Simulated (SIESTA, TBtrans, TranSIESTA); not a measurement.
# Transport through two Ta(110) faces with their outer planes 2.6 Å apart, first of a series, part 4 of 4

Aim: the trend of the conductance over a series that starts from two Ta(110) faces with their outer planes 2.6 Å apart. The current runs along the third cell vector; the first and last atoms are layers of the leads.

SIESTA 5.4.2, TranSIESTA 5.4.2 and TBtrans 5.4.2; LDA, numerical atomic orbitals (SZP), PseudoDojo norm-conserving files converted to PSML; Green functions with half-infinite leads (the session's first sound run).

So far, conductance (G₀): step 4 (T(E) at 0 V, case gap 2.6 Å) 1.45; step 6 (another cell, case gap 3.1 Å) 0.855; step 8 (another cell, case gap 3.6 Å) 0.606; step 10 (another cell, case gap 4.1 Å) 0.438; step 12 (another cell, case gap 4.6 Å) 0.345.

## 14. Transmission at zero bias, case gap 5.2 Å

This step: LDA, numerical atomic orbitals (SZP), PseudoDojo norm-conserving files converted to PSML; open system by non-equilibrium Green functions (TBtrans 5.4.2).

File TBT.fdf:

```
TS.Voltage 0 eV
%block TBT.k
  16 0 0 0.0
  0 18 0 0.0
  0 0 1 0.0
%endblock TBT.k
%block TBT.Contour.line
  from -1.02 eV to 1.02 eV
  delta 0.04 eV
  method mid-rule
%endblock TBT.Contour.line
TBT.T.Bulk true
TBT.DOS.Gf true
TBT.T.Eig 0
TBT.Elecs.Eta 0.0001 eV
%include DEV.fdf
```

Started as:

```
OMP_NUM_THREADS=1 mpirun -n 4 tbtrans TBT.fdf > s5.tbt0.out
```

What it wrote:

```text
[set-up: chosen lines alone; mixer, timer, moment and ruler lines and repeats of a warning are left out throughout]
                           *  WELCOME TO TBtrans  *
reinit: Reading from file TBT.fdf
reinit: System Label: DEV
tbt: Number of transport k-points = 146
tbt: Electronic temperature (reference)             =  300.0000 K
tbt: No applied bias
tbt:           >> Electrodes <<
tbt: >> Left
tbt:   Chemical shift                               =    0.000000 eV
tbt:   Electronic temperature                       =  300.000000 K
[...]
tbt:   Chemical shift                               =    0.000000 eV
tbt:   Electronic temperature                       =  300.000000 K
tbt:   Electrode self-energy imaginary Eta          =  0.1000E-03 eV
ts:              >> TBtrans contour <<
 Left principal cell is perfect!
 Right principal cell is perfect!
Region (4): [A]-device
  [ 5 -- 8 ]
  [ 1 -- 4 ]
  [ 5 -- 6 ]
  [ 9 -- 12 ]
  [ 7 -- 8 ]
Region (4): [TRI] device region
tbt: [memory] sum of electrode and sparse: 4.345 MB
tbt: Estimated file size of DEV.TBT.nc: 4.525 MB
[...]
Currents (ensure entire Fermi function window):
Left -> Right, V [V] / I [A]:  0.00000     V /  0.00000     A
Left -> Right, V [V] / P [W]:  0.00000     V /  0.00000     W
```

Wall time 32 s (4 MPI ranks of Arm Neoverse V1, shared host); peak memory 0.21 GiB.

One spin. Table of transmission by energy, zero at the Fermi level:

energy (eV), transmission and a bar from the least value:
```
   -1.000      0.108 #########
   -0.920      0.125 ############
   -0.800      0.156 ################
   -0.720      0.179 ###################
   -0.600      0.194 ######################
   -0.520      0.191 #####################
   -0.440      0.220 #########################
   -0.320      0.220 #########################
   -0.240      0.245 #############################
   -0.160      0.228 ##########################
   -0.040      0.253 ##############################
    0.000      0.238 ############################
    0.040      0.241 ############################
    0.160      0.205 #######################
    0.240      0.179 ###################
    0.320      0.148 ###############
    0.440      0.137 #############
    0.520      0.109 #########
    0.600      0.101 ########
    0.720      0.077 #####
    0.800      0.073 ####
    0.920      0.054 #
    1.000      0.045
```

The conductance is 0.240 G0, 0.17 times that of the case gap 2.6 Å. Per area that is a resistance of 0.00418 Ω µm², or 3.63 fΩ m² once the contact resistance of the lead's 1.809 channels (thermal mean) is taken off.

## 15. The series together

The series side by side:

| case | conductance (G₀) |
| --- | --- |
| gap 2.6 Å | 1.453 |
| gap 3.1 Å | 0.8549 |
| gap 3.6 Å | 0.6059 |
| gap 4.1 Å | 0.4377 |
| gap 4.6 Å | 0.3445 |
| gap 5.2 Å | 0.2404 |

The runs together. The transmission by energy, zero at the Fermi level:

| energy (eV) | gap 2.6 Å | gap 3.1 Å | gap 3.6 Å | gap 4.1 Å | gap 4.6 Å | gap 5.2 Å |
| --- | --- | --- | --- | --- | --- | --- |
| -1.000 | 1.04 | 0.596 | 0.382 | 0.303 | 0.247 | 0.108 |
| -0.920 | 1.09 | 0.629 | 0.411 | 0.312 | 0.251 | 0.125 |
| -0.800 | 1.15 | 0.680 | 0.430 | 0.321 | 0.264 | 0.156 |
| -0.680 | 1.15 | 0.635 | 0.427 | 0.326 | 0.264 | 0.181 |
| -0.600 | 1.14 | 0.635 | 0.448 | 0.356 | 0.277 | 0.194 |
| -0.520 | 1.17 | 0.655 | 0.442 | 0.346 | 0.256 | 0.191 |
| -0.400 | 1.35 | 0.750 | 0.518 | 0.389 | 0.312 | 0.226 |
| -0.280 | 1.62 | 0.910 | 0.629 | 0.478 | 0.378 | 0.234 |
| -0.200 | 1.58 | 0.888 | 0.617 | 0.471 | 0.347 | 0.231 |
| -0.120 | 1.54 | 0.888 | 0.630 | 0.489 | 0.371 | 0.231 |
| 0.000 | 1.44 | 0.857 | 0.616 | 0.432 | 0.337 | 0.238 |
| 0.120 | 1.32 | 0.795 | 0.553 | 0.395 | 0.278 | 0.213 |
| 0.200 | 1.20 | 0.733 | 0.534 | 0.374 | 0.271 | 0.194 |
| 0.280 | 1.10 | 0.681 | 0.487 | 0.342 | 0.249 | 0.159 |
| 0.400 | 0.994 | 0.646 | 0.436 | 0.299 | 0.213 | 0.148 |
| 0.520 | 0.904 | 0.578 | 0.392 | 0.248 | 0.184 | 0.109 |
| 0.600 | 0.805 | 0.529 | 0.348 | 0.231 | 0.154 | 0.101 |
| 0.680 | 0.696 | 0.493 | 0.315 | 0.201 | 0.133 | 0.0863 |
| 0.800 | 0.628 | 0.437 | 0.277 | 0.147 | 0.0992 | 0.0733 |
| 0.920 | 0.526 | 0.346 | 0.209 | 0.103 | 0.0619 | 0.0540 |
| 1.000 | 0.498 | 0.324 | 0.174 | 0.100 | 0.0524 | 0.0450 |

## 16. The series

This step: conductance over a series of junctions (SIESTA post-processed).

The members are gathered to read the trend.

Table of conductance by gap:

| gap (Å) | conductance (G0 = 2e²/h, a cell) |
| --- | --- |
| 2.60 | 1.45 |
| 3.10 | 0.855 |
| 3.60 | 0.606 |
| 4.10 | 0.438 |
| 4.60 | 0.345 |
| 5.20 | 0.240 |

## 17. Outcome

| Property | Result |
| --- | --- |
| conductance, gap 2.6 Å | 1.45 G₀ |
| conductance, gap 5.2 Å | 0.240 G₀ |

The conductance goes from 1.45 to 0.240 G0 as the gap goes from 2.6 to 5.2 Å, falling at every step. At the widest gap some transverse wave vectors still pass with T up to 1.0, so this is not plain tunnelling and no barrier height is read from it. In the case gap 2.6 Å the junction passes 80 % of what the lead's channels allow. The geometry stands as built, unrelaxed; at zero bias the first case bears forces up to 0.58 eV/Å on atoms away from the electrode layers. The transverse mesh and the energy step were not refined, so the conductance is not shown to be converged. TranSIESTA warns that the electrodes have fewer than the 20 k-points along the current that it recommends. Spin-orbit coupling is left out. Of the session's 22 records, 8 are not shown: repeated electrode runs and relaxations, cycles of the same form as earlier ones, some side tests of settings, or summaries that rest on unsound runs.

[Logs are printed without paths, hosts, clocks, repeated set-up lines and the standing remarks that a program may print on its own settings, such as how far it seeks lower states.]

[Hosts, paths, dates, database ids (printed as entryN), source tags and the programs' standing remarks are cut or masked in the printed files.]

[The hand estimate by Mott's formula is printed only where it lies within 25 % of the full integral.]
